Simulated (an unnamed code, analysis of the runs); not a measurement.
# Scatterers in a linear Fe chain, part 3 of 3

Wanted: T(E), conductance and thermopower of the chain with each of a few defects.

unnamed code; DFT PBE, plane waves, PAW; relaxation of a chain's period (the session's first sound run).

So far, conductance of the lead as this run defines it (G₀): step 3 (bands of the perfect wire) 3.00.

### 5. Transmission

This step: DFT PBE, plane waves, PAW; transmission of a junction in a chain (unnamed code).

The cell is now read as a scatterer between two semi-infinite leads, named by two sites one period apart. The scattering states in its self-consistent potential are matched to the leads' states at each energy. One point across is taken, as for a wire in vacuum.

input.yaml reads:

```yaml
crystal:
  lattice:
    - [7.5, 0.0, 0.0]
    - [0.0, 7.5, 0.0]
    - [0.0, 0.0, 29.5833491043]
  atoms:
    - { symbol: Fe, position: [0.5, 0.5, 1.0e-10], spin: -2.97 }
    - { symbol: Fe, position: [0.5, 0.5, 0.0765954501], spin: -2.95 }
    - { symbol: Fe, position: [0.5, 0.5, 0.1531908996], spin: -2.98 }
    - { symbol: Fe, position: [0.5, 0.5, 0.2297863491], spin: -2.98 }
    - { symbol: Fe, position: [0.5, 0.5, 0.3099229908], spin: -2.81 }
    - { symbol: Fe, position: [0.5, 0.5, 0.3813939714], spin: -2.74 }
    - { symbol: Cr, position: [0.5, 0.5, 0.4617022751], spin: 3.59 }
    - { symbol: Fe, position: [0.5, 0.5, 0.5420105788], spin: -2.74 }
    - { symbol: Fe, position: [0.5, 0.5, 0.6134815594], spin: -2.81 }
    - { symbol: Fe, position: [0.5, 0.5, 0.6936182011], spin: -2.98 }
    - { symbol: Fe, position: [0.5, 0.5, 0.7702136506], spin: -2.98 }
    - { symbol: Fe, position: [0.5, 0.5, 0.8468091001], spin: -2.95 }
    - { symbol: Fe, position: [0.5, 0.5, 0.9234045501], spin: -2.97 }
magnetization:
  spin_polarized: true
kpoints:
  mp_grid: { grid: [1, 1, 5] }
scf:
  occupations: { method: fermi_dirac, width: 0.05 }
hamiltonian:
  xc: pbe
output:
  transmission:
    e_range: [-2, 2]
    de: 0.035
    kmesh: [1, 1]
    reduced_basis: true
    leads: [[12, 0]]
  dos: { projected: true, e_range: [-4, 3] }
  write_potential: true
  write_density: true
  volumetric_format: npy
```

Run with:

```bash
$ dft run input.yaml --threads 4 --pin off --max-ram 8192MiB --backend cpu --events-out ev --progress --plain --runs-dir out
```

Numbers of over 12 decimals in the logs are rounded to 6 here.

The program printed:

```text
[...]
Crystal: 13 atoms, lattice volume = 1664.063 Å³
Basis set: ecut = 420 eV, 32571 PW (Γ)
Bands: 147, of which v1, the nominal top of the filled ones, is band 103 counted from 1 (102 counted from 0)
Symmetry: 16 space group operations
[...]
k-points: 3 of 5
[...]
Starting moments: Σ|m| = 38.45 μB on 13 of 13 sites
[...]
SCF iter   1: F=—  HF=-57091.144337 eV  |F-HF|=—  |Δ(HF+E_count)|=         —  Δρ=3.19e-2 (↑2.01e-2 ↓3.19e-2)  dr2=2.42e1  dr2_m=6.91e0  M=-36.082 μB ∫|m|=44.309 μB  β_m=0.30  ethr=3.10e-3  ⟨swp⟩=8.2  Hψ=3563  notcnv=0  defer=18
[...]
SCF iter  16: F=-57102.147016 eV  HF=-57102.147016 eV  |F-HF|=3.09e-8  |Δ(HF+E_count)|=   2.38e-9  Δρ=8.59e-7 (↑8.59e-7 ↓3.00e-7)  dr2=3.33e-8  dr2_m=2.05e-9  M=-34.582 μB ∫|m|=44.221 μB  ethr=1.27e-11  ⟨swp⟩=12.0  Hψ=3898  notcnv=0
SCF 1 converged in 16 iterations: F = -57102.147016 eV  dr2 = 3.33e-8
[...]
transmission: 74 of 444 steps passed
transmission: 111 of 444 steps passed
[...]
transmission: 444 of 444 steps passed
Symmetry: 8 space group operations
[...]
SCF iter   3: F=—  HF=-57102.147621 eV  |F-HF|=—  |Δ(HF+E_count)|=   1.12e-2  Δρ=7.97e-4 (↑7.97e-4 ↓4.23e-5)  dr2=5.60e-2  dr2_m=2.27e-3  M=-34.587 μB ∫|m|=44.240 μB  ethr=4.85e-7  ⟨swp⟩=1.0  Hψ=2232  notcnv=0
an SCF along what the orbitals of the run's state read of its open shells (or to have them read: on a GPU, or by another smearing), with 8 of the crystal's symmetry operations given up, reached no lower state that the run goes on to. This is no proof of a minimum
WARN: The output density's exchange-correlation potential varies sharply where the density is thin. Do not read a vacuum level from v_tot or v_xc, or from such a field of the output density. On a cell that repeats whose density bears no net charge and no dipole along the vacuum's axis use v_es (v_loc + v_h of the components); under efield.dipole_correction with no amplitude use v_es + v_field, which holds any externa [...]
SCF converged after 16 iterations
Magnetization: -34.5823 μB (85.7088 up, 120.2912 down)
Absolute magnetization: 44.2223 μB (∫|ρ↑−ρ↓|, with the PAW one-centre terms)
[...]
Per-site moments (μB) at R_I (Å): [(-2.970296, 0.934704), (-2.953151, 0.934704), (-2.977871, 0.934704), (-2.984260, 0.934704), (-2.815282, 0.872170), (-2.747356, 0.872170), (3.596509, 0.980013), (-2.747356, 0.872170), (-2.815282, 0.872170), (-2.984260, 0.934704), (-2.977871, 0.934704), (-2.953151, 0.934704), (-2.970296, 0.934704)]
Free energy (F): -57102.147016 eV
[...]
Internal energy: -57101.897705 eV  (E = F + TS)
E sigma→0 (E₀):  -57102.022361 eV
Entropy (-TS):   -0.249312 eV (-19.178 meV/atom)
Fermi energy:    -1.888648 eV
[...]
--- Band table (eV; the first three rows and the last of 6) ---
  k-point 0 ↑: bands = [... 99 lower, -1.4178, -1.4145, -1.3491, -1.3292, -1.2935, -1.2484, -1.2289, -1.2081, ... 40 higher]
  k-point 1 ↑: bands = [... 99 lower, -1.4187, -1.3664, -1.3517, -1.3265, -1.2903, -1.2509, -1.2280, -1.1979, ... 40 higher]
  k-point 2 ↑: bands = [... 99 lower, -1.4262, -1.3556, -1.3223, -1.2849, -1.2551, -1.2267, -1.2003, -1.1959, ... 40 higher]
  k-point 2 ↓: bands = [... 99 lower, -4.2011, -4.1023, -3.8871, -3.8871, -3.8418, -3.7564, -3.6339, -3.5707, ... 40 higher]
--- Transmission ---
  basis      : 497 plane waves across, 37 finite elements along
  points     : 1, standing for a mesh of 1 x 1
[...]
crystal 0  : Fe1, at the sites [12, 0], period 2.2659 Å, over 4.53 Å; its Hamiltonian steps by up to 28.1 meV: too much for a lead, lay more layers or, if its atoms are ordered, name the step of that order
[...]
filled         : 9.9 meV over the level at which it is neutral
    channels       : 5.000000e0 up, 1.000000e0 down
[...]
junction   : crystal 0 to crystal 0, -0.43 to 26.88 Å
    transmission   : 1.518230e0 up, 7.170035e-1 down
    error estimate : 2.886745e-4 up, 3.388600e-5 down from the reduction of the transverse basis, at the most 3.452770e-3 at 1.535000 eV
    conductance    : 1.5034e14 S/m² at 300 K (1.4919e14 on every other energy)
    error estimate : 0.8 % from the energy spacing and 0.0 % from band edges of the leads and from resonances (wavevectors taken as independent; lower de), 0.0 % from the reduction of the transverse basis, 7.8 % from the steps of its leads' Hamiltonians or their offsets (lay more layers), 1.2 % from the distance to neutral
    resistance     : 3.1454e-3 Ω µm² beyond half of each lead's own
```

The job ended after 4.9 min (4 threads of Arm Neoverse V1, shared host; peak memory 5.2 GiB).

Numbers from this step:

```
energy at zero smearing                                       : -57102.0224 eV
total moment                                                  : -34.58 μB
transmission at the energy nearest the Fermi level, spin up   : 1.518
transmission at the energy nearest the Fermi level, spin down : 0.7170
channels at the energy nearest the Fermi level, spin up       : 5
channels at the energy nearest the Fermi level, spin down     : 1
step of the lead's Hamiltonian                                : 28.1 meV
conductance of the junction                                   : 1.091 G₀
```

Transmission against energy, zero at the Fermi level:

| energy (eV) | spin up | spin down |
| --- | --- | --- |
| -2.000 | 0.969 | 0.909 |
| -1.895 | 0.974 | 0.995 |
| -1.790 | 0.983 | 1.02 |
| -1.685 | 0.993 | 1.03 |
| -1.615 | 0.998 | 1.04 |
| -1.510 | 1.000 | 1.06 |
| -1.440 | 0.994 | 1.08 |
| -1.405 | 0.984 | 1.08 |
| -1.300 | 0.954 | 0.995 |
| -1.195 | 1.30 | 0.913 |
| -1.090 | 2.98 | 0.567 |
| -0.985 | 2.85 | 0.606 |
| -0.915 | 2.88 | 0.628 |
| -0.810 | 2.97 | 0.646 |
| -0.705 | 2.83 | 0.656 |
| -0.600 | 2.93 | 0.662 |
| -0.565 | 3.13 | 0.664 |
| -0.495 | 2.94 | 0.669 |
| -0.390 | 2.52 | 0.676 |
| -0.285 | 2.19 | 0.685 |
| -0.215 | 1.93 | 0.691 |
| -0.110 | 1.65 | 0.703 |
| -0.005 | 1.52 | 0.717 |
| 0.100 | 1.20 | 0.732 |
| 0.205 | 1.18 | 0.747 |
| 0.310 | 1.28 | 0.763 |
| 0.415 | 1.43 | 0.779 |
| 0.485 | 1.46 | 0.789 |
| 0.590 | 1.77 | 0.803 |
| 0.695 | 2.09 | 0.816 |
| 0.800 | 2.57 | 0.828 |
| 0.905 | 2.91 | 0.839 |
| 1.010 | 3.10 | 0.850 |
| 1.045 | 3.36 | 0.853 |
| 1.115 | 3.10 | 0.860 |
| 1.185 | 3.11 | 0.866 |
| 1.290 | 3.12 | 0.877 |
| 1.395 | 3.18 | 0.888 |
| 1.465 | 3.26 | 2.89 |
| 1.500 | 3.31 | 2.89 |
| 1.605 | 3.32 | 2.79 |
| 1.710 | 3.12 | 2.66 |
| 1.815 | 2.86 | 2.49 |
| 1.885 | 0.998 | 2.38 |

Open channels of the lead against energy, zero at the Fermi level:

| energy (eV) | spin up | spin down |
| --- | --- | --- |
| -2.00 | 1 | 4 |
| -1.90 | 1 | 4 |
| -1.79 | 1 | 4 |
| -1.69 | 1 | 4 |
| -1.58 | 1 | 4 |
| -1.48 | 1 | 4 |
| -1.37 | 1 | 4 |
| -1.23 | 1 | 4 |
| -1.12 | 3 | 4 |
| -1.02 | 3 | 3 |
| -0.92 | 3 | 1 |
| -0.81 | 3 | 1 |
| -0.70 | 3 | 1 |
| -0.60 | 4 | 1 |
| -0.49 | 4 | 1 |
| -0.39 | 4 | 1 |
| -0.28 | 4 | 1 |
| -0.18 | 4 | 1 |
| -0.07 | 5 | 1 |
| -0.01 | 5 | 1 |
| 0.07 | 5 | 1 |
| 0.17 | 5 | 1 |
| 0.28 | 6 | 1 |
| 0.38 | 6 | 1 |
| 0.48 | 6 | 1 |
| 0.59 | 6 | 1 |
| 0.69 | 5 | 1 |
| 0.80 | 5 | 1 |
| 0.91 | 5 | 1 |
| 1.01 | 5 | 1 |
| 1.11 | 4 | 1 |
| 1.22 | 4 | 1 |
| 1.36 | 4 | 1 |
| 1.47 | 4 | 3 |
| 1.57 | 4 | 3 |
| 1.68 | 4 | 3 |
| 1.78 | 4 | 3 |
| 1.89 | 1 | 3 |
| 1.99 | 3 | 3 |

Projected DOS an atom over height of the atomic layer and energy from the Fermi level. Layers: Fe Fe Fe Fe Fe Fe Cr Fe Fe Fe Fe Fe Fe (hydrogen named only where alone); broadened by a Gaussian of 0.15 eV, since few k-points sample the long cell.

Values in states/eV, 22 rows by 13 columns, each cell a mean:
```
0.86 0.93 0.83 0.69 1.30 1.07 1.83 1.07 1.30 0.69 0.83 0.93 0.86
1.49 1.30 1.50 1.14 2.11 1.58 0.64 1.58 2.11 1.14 1.50 1.30 1.49
1.96 1.97 2.15 1.77 2.16 1.85 0.38 1.85 2.16 1.77 2.15 1.97 1.96
2.46 2.65 2.45 2.73 2.27 2.46 0.30 2.46 2.27 2.73 2.45 2.65 2.46
2.83 2.61 2.76 3.16 1.95 2.60 0.30 2.60 1.95 3.16 2.76 2.61 2.83
2.25 2.32 2.11 2.61 1.55 1.97 0.49 1.97 1.55 2.61 2.11 2.32 2.25
1.83 1.95 1.75 1.98 1.66 1.67 0.69 1.67 1.66 1.98 1.75 1.95 1.83
1.36 1.45 1.34 1.55 1.40 1.25 0.79 1.25 1.40 1.55 1.34 1.45 1.36
1.50 1.22 1.64 1.28 1.61 1.15 1.24 1.15 1.61 1.28 1.64 1.22 1.50
1.68 1.71 1.76 1.51 1.87 1.29 3.99 1.29 1.87 1.51 1.76 1.71 1.68
2.68 2.84 2.66 2.52 3.09 2.25 5.19 2.25 3.09 2.52 2.66 2.84 2.68
1.85 1.86 1.61 1.62 2.62 2.08 2.78 2.08 2.62 1.62 1.61 1.86 1.85
1.03 1.52 1.17 0.84 1.60 1.97 3.33 1.97 1.60 0.84 1.17 1.52 1.03
1.24 0.82 1.56 0.97 0.97 1.66 2.48 1.66 0.97 0.97 1.56 0.82 1.24
1.34 1.03 1.37 1.43 1.32 1.62 0.57 1.62 1.32 1.43 1.37 1.03 1.34
2.16 2.44 1.92 2.62 2.71 2.47 0.33 2.47 2.71 2.62 1.92 2.44 2.16
3.36 3.43 3.24 3.03 2.98 3.20 0.20 3.20 2.98 3.03 3.24 3.43 3.36
3.75 3.67 3.81 4.06 2.60 3.76 0.22 3.76 2.60 4.06 3.81 3.67 3.75
3.40 3.46 3.39 3.93 2.78 3.38 0.34 3.38 2.78 3.93 3.39 3.46 3.40
2.43 2.14 2.39 2.37 2.21 2.16 0.77 2.16 2.21 2.37 2.39 2.14 2.43
0.69 0.64 0.75 0.56 0.63 0.70 0.41 0.70 0.63 0.56 0.75 0.64 0.69
0.13 0.44 0.26 0.05 0.36 0.42 0.09 0.42 0.36 0.05 0.26 0.44 0.13
```
Columns: height of the atomic layer (Å) from 3.0e-9 to 27.3 (not evenly spaced); rows upwards: energy from the Fermi level (eV) from -3.98 to 1.47.

By hand: the program gives 1.5034 × 10^14 S/m² over the cell's cross-section of 56.25 Å² = 5.625 × 10^-19 m², so one cell conducts 8.457 × 10^-5 S. Divided by G0 = 2e²/h = 7.748 × 10^-5 S this is 1.09 G0, a resistance of 11.8 kΩ.

The conductance is 1.09 G₀, with 5 spin-up and 1 spin-down channels open in the lead. The lead's Hamiltonian steps by 28.1 meV, which the program calls too much for a lead. The largest term of the program's error estimate is 8 %.

### 6. Landauer integrals

This step: Landauer integrals over the computed T(E), interpolated linearly between its energies (analysis of the runs above).

Conductance and thermopower are moments of T(E) over the thermal window; sliding the window along E stands for a gate that leaves T(E) rigid.

This step gave:

* conductance at 300 K, interpolated from T(E): 1.091 G₀
* thermopower at 300 K: 8.496 μV/K
* Lorenz number over L0: 0.9863
* spin polarisation of the transmission: 35.10 %

T(E) held rigid; rough near sharp steps of T(E). Table of conductance at 300 K by shift of the leads' level:

| shift of the leads' level (eV) | conductance at 300 K (G₀) |
| --- | --- |
| -1.65 | 1.01 |
| -1.55 | 1.03 |
| -1.40 | 0.980 |
| -1.30 | 0.907 |
| -1.20 | 1.19 |
| -1.10 | 1.70 |
| -0.95 | 1.74 |
| -0.85 | 1.79 |
| -0.75 | 1.78 |
| -0.65 | 1.73 |
| -0.50 | 1.80 |
| -0.40 | 1.62 |
| -0.30 | 1.46 |
| -0.15 | 1.21 |
| -0.05 | 1.15 |
| 0.05 | 1.02 |
| 0.15 | 0.965 |
| 0.30 | 1.02 |
| 0.40 | 1.09 |
| 0.50 | 1.15 |
| 0.65 | 1.39 |
| 0.75 | 1.58 |
| 0.85 | 1.78 |
| 0.95 | 1.92 |
| 1.10 | 2.00 |
| 1.20 | 1.99 |
| 1.30 | 2.01 |
| 1.40 | 2.37 |
| 1.55 | 3.07 |
| 1.65 | 2.98 |

T(E) held rigid; rough near sharp steps of T(E). The thermopower at 300 K by shift of the leads' level:

shift of the leads' level (eV), thermopower at 300 K (μV/K) and a bar from the least value:
```
     -1.6       -0.8 ######################
     -1.4       10.1 ##############################
     -1.2      -29.8 
     -1.0        0.1 ######################
     -0.8        0.4 #######################
     -0.6       -4.6 ###################
     -0.4        7.9 ############################
     -0.2        9.6 ##############################
      0.0        8.5 #############################
      0.2       -1.5 #####################
      0.4       -3.7 ####################
      0.6       -9.8 ###############
      0.8       -8.7 ################
      1.0       -3.7 ####################
      1.2       -0.3 ######################
      1.4      -23.0 #####
      1.6        2.0 ########################
```

The two levels move by half the bias each and T(E) is held rigid. Table of current from the zero-bias T(E) by bias:

| bias (V) | current from the zero-bias T(E) (μA) |
| --- | --- |
| 0.000 | 0 |
| 0.100 | 8.43 |
| 0.200 | 16.8 |
| 0.300 | 25.2 |
| 0.400 | 33.7 |
| 0.500 | 42.6 |
| 0.600 | 52.0 |
| 0.700 | 61.8 |
| 0.800 | 72.1 |
| 0.900 | 82.8 |
| 1.000 | 94.0 |
| 1.100 | 106 |
| 1.200 | 118 |
| 1.300 | 130 |
| 1.400 | 142 |
| 1.500 | 155 |
| 1.600 | 168 |
| 1.700 | 181 |
| 1.800 | 195 |
| 1.900 | 210 |
| 2.000 | 224 |

By hand, Mott's formula: S = −(π²k²T/3e) d ln T/dE, and π²k²T/3e = 7.33 μV/K × eV at 300 K. The computed T is 2.36 at -0.075 eV and 1.97 at +0.065 eV (both spins added), so d ln T/dE ≈ -1.31 per eV and S ≈ 9.57 μV/K, against 8.50 from the integrals.

The thermopower is 8.50 μV/K. The Lorenz ratio is 0.99, where the Wiedemann-Franz law gives 1. Moving the level by up to 0.1 eV either way gives 3.5 to 8.5 μV/K.

### 7. Results

| Quantity | Value |
| --- | --- |
| conductance of the perfect wire | 3.00 G₀ |
| conductance, one Fe replaced by Cr | 1.09 G₀ |
| thermopower, one Fe replaced by Cr | 8.50 μV/K |
| spin polarisation of T at the Fermi level, one Fe replaced by Cr | 35.1 % |

In words: Summed over the computed window, 57 % of the lead's open channels pass the defect; the conductance at 300 K is 1.09 G₀. With one Fe replaced by Cr, 36 % of the conductance of that run's own lead (3.00 G₀) is left. Transport is coherent and elastic here: the atoms are frozen, so scattering by vibrations plays no part. No search over magnetic orders was made; another may lie lower. In 1 run the program finds the step of the lead's Hamiltonian too large, so longer leads may change the transmission. For the perfect chain only parallel moments were started; its antiparallel and spiral orders were not tested. The lead's cell of one atom keeps the chain straight and evenly spaced; a zigzag or dimerised form may lie lower.

[Logs are printed without paths, hosts, clocks, repeated set-up lines and the standing remarks that a program may print on its own settings, such as how far it seeks lower states.]

[Hosts, paths, dates, database ids (printed as entryN), source tags and the programs' standing remarks are cut or masked in the printed files.]
